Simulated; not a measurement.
# Dipole repulsion and the weakening of the La–Ir(111) bond from 1/9 to 1/4 monolayer

## Problem

Lanthanum on iridium lowers the work function, which is useful in a hot electron emitter. A denser layer may also be held less firmly and evaporate sooner. The fall of the work function shows that each adatom carries a dipole with its positive end outwards, and such dipoles repel. The question is how much of the weakening of the La–surface bond between 1/9 and 1/4 monolayer (ML) this repulsion explains.

The La atoms form triangular nets, with one atom to 9 or to 4 surface atoms of Ir(111). The work functions and total energies are computed by plane-wave density-functional theory with the PBE functional.

| quantity | symbol | value | unit | origin |
| --- | --- | --- | --- | --- |
| area of the 1×1 cell | $A_1$ | 6.385 | Å² | from the measured lattice constant |
| work function of the clean face | $\phi_0$ | 5.486 | eV | computed [1] |
| work function at 1/9 ML | $\phi_1$ | 2.512 | eV | computed [1] |
| work function at 1/4 ML | $\phi_2$ | 2.047 | eV | computed [1] |
| lattice sum Σ 1/r³ over a triangular net, in units of n^(3/2) | $S$ | 8.893 | – | pure number |
| total energy of the clean slab, 1×1 cell | $E_{clean}$ | −47739.4651 | eV | computed [1] |
| total energy of the cell of 9 surface atoms with one La | $E_1$ | −4.35907873×10⁵ | eV | computed [1] |
| total energy of the cell of 4 surface atoms with one La | $E_2$ | −1.97210217×10⁵ | eV | computed [1] |

[1] Computed: unnamed code, plane-wave DFT, PBE, built-in PAW.

Constants: $e^2/4\pi\varepsilon_0$ = 14.4 eV Å.

(a) Find the dipole of an adatom at each coverage.

(b) Allow the dipoles to shrink in one another's field, and find the repulsion energy an adatom at each coverage and its change.

(c) Determine whether this change depends on the extrapolated dipole of a lone adatom.

(d) Obtain the change of adsorption energy from the total energies without a free La atom, and judge what share the dipoles explain.

## Solution

### Dipoles from the work function

Let each adatom be a charge $q$ at height $h$ above the image plane of the metal, with $\mu=qh$. A sheet of $n$ such dipoles an area shifts the work function by the Helmholtz relation

$$\Delta\phi=-\frac{e\,n\,\mu}{\varepsilon_0}.$$

With $\mu$ in e Å, the factor $e/\varepsilon_0$ becomes $4\pi\times14.4$ eV Å. At 1/9 ML,

$$n_1=\frac{1}{9A_1}=\frac{1}{9\times6.385}=0.01740\ \text{Å}^{-2},$$

$$\mu_1=\frac{5.486-2.512}{4\pi\times14.4\times0.01740}=0.945\ e\,\text{Å}.$$

At 1/4 ML,

$$n_2=\frac{1}{4A_1}=\frac{1}{4\times6.385}=0.03915\ \text{Å}^{-2},$$

$$\mu_2=\frac{5.486-2.047}{4\pi\times14.4\times0.03915}=0.485\ e\,\text{Å}.$$

The dipole is nearly halved, so it cannot be treated as fixed.

### Repulsion of dipoles that can shrink

Two of the charges repel directly, and each is attracted by the other's image. Their interaction energy is

$$\frac{q^2}{4\pi\varepsilon_0}\left(\frac1r-\frac{1}{\sqrt{r^2+4h^2}}\right)\approx\frac{2\mu^2}{4\pi\varepsilon_0r^3}\left(1-\frac{3h^2}{r^2}\right).$$

The point-dipole approximation drops the last term. Summing over the net and sharing each pair between two adatoms gives $g\mu^2$ an adatom, where $g=Sn^{3/2}/4\pi\varepsilon_0$.

Changing the dipole from its lone value $\mu_0$ costs energy, taken as quadratic with a constant polarisability $\alpha$:

$$U=\frac{(\mu-\mu_0)^2}{2\alpha}+g\mu^2.$$

At the minimum,

$$\frac1\mu=\frac{1+2\alpha g}{\mu_0},\qquad U=g\,\mu\,\mu_0.$$

The first result is Topping's law: $1/\mu$ is linear in $n^{3/2}$. The line through the two coverages gives

$$\mu_0=\frac{n_2^{3/2}-n_1^{3/2}}{n_2^{3/2}/\mu_1-n_1^{3/2}/\mu_2}
=\frac{0.005451}{0.008197-0.004732}=1.57\ e\,\text{Å}.$$

The energies an adatom are then

$$U_1=14.4\times8.893\times0.945\times1.57\times0.01740^{3/2}=0.436\ \text{eV},$$

$$U_2=14.4\times8.893\times0.485\times1.57\times0.03915^{3/2}=0.755\ \text{eV},$$

and the predicted weakening is

$$\Delta U=0.755-0.436=0.319\ \text{eV}.$$

The term $g\mu^2$ alone would not give this rise. Between the two coverages $\mu^2$ falls to about a quarter while $n^{3/2}$ grows about 3.4 times, so their product falls slightly. The increase lies in the energy spent on reducing the dipoles.

### The lone dipole cancels

In terms of $g$, the extrapolation reads $\mu_0=\mu_1\mu_2(g_2-g_1)/(g_2\mu_2-g_1\mu_1)$. Putting this into $\Delta U=\mu_0(g_2\mu_2-g_1\mu_1)$ leaves

$$\Delta U=\mu_1\mu_2\,(g_2-g_1).$$

The two-point extrapolation therefore affects $U_1$ and $U_2$ separately, but not their difference. The reason is that $dU/dg=\mu^2$ at the minimum, so only the dipoles between the two coverages matter. Topping's law serves here as an interpolation.

The result is linear in each work-function change. An error of 0.1 eV in the clean-face value alters both dipoles in the same direction and moves $\Delta U$ by about 0.02 eV.

### The change from total energies

Subtracting the clean slab from each covered cell leaves one La atom in both differences, so the energy of a free La atom drops out:

$$\Delta E_{ad}=(E_2-4E_{clean})-(E_1-9E_{clean})$$

$$=(-197210.217+4\times47739.4651)-(-435907.873+9\times47739.4651)=0.330\ \text{eV}.$$

All printed digits must be kept, because the brackets are thousands of eV and differ by a fraction of one. The positive sign means weaker binding at 1/4 ML.

| quantity | estimate | reference | unit | estimate less reference |
| --- | --- | --- | --- | --- |
| change of adsorption energy | 0.319 | 0.330 (a) | eV | −0.011 |

(a) Full calculation: the total energies in the data.

### The share due to dipoles

The estimate lies 0.011 eV below the fuller calculation. The thin slab and the k mesh leave numerical noise of some hundredths of an eV, so the two values agree. No total energy entered the estimate.

This does not fix the dipole share to a few per cent. The La spacing at 1/4 ML is about 5.4 Å. For a height $h$ of roughly 1.5 Å, the dropped term $3h^2/r^2$ weakens the nearest-neighbour repulsion by about a fifth. These neighbours supply a little over half of the lattice sum, so the finite height would lower $\Delta U$ by a few hundredths of an eV. That is an argued correction, since the height is only a rough value.

The dipoles thus explain most of the weakening, and possibly all of it. Any remainder, from other interactions between the La atoms, is too small to be resolved here. At higher coverage the spacing approaches the height and the point-dipole form fails.

### Use in estimating evaporation

Evaporation depends on the energy to remove one atom from the layer, whereas $U$ is a mean an adatom. The repulsive part of the removal energy is

$$\frac{d(nU)}{dn}=U+\tfrac32\,g\mu^2.$$

Since $g\mu^2$ falls only slightly, the removal energy changes by a few hundredths of an eV less than $\Delta U$, or roughly 0.3 eV.

At about 1700 K, $k_BT$ is near 0.15 eV. With equal prefactors, an atom in the 1/4 ML layer then evaporates roughly seven times as fast as one in the 1/9 ML layer. To know this ratio within a factor of two, the energy change must be right to about 0.1 eV. The numerical noise and the finite-height correction fit within that margin. A ratio good to ten per cent would require an error near 0.01 eV, which neither the dipole model nor these total energies can provide.

Wall times in the study that this comes from, which may hold more runs than are used here (PBE, cutoff 420 eV), all on 4 threads of Arm Neoverse V1, shared host:

| run | formula | atoms | k-mesh | wall time |
| --- | --- | --- | --- | --- |
| relaxation of atoms | Ir | 4 | 12×12×1 | 10 s |
| relaxation of atoms | LaIr36 | 37 | 4×4×1 | 25 min |
| relaxation of atoms and DOS | LaIr16 | 17 | 6×6×1 | 4.4 min |
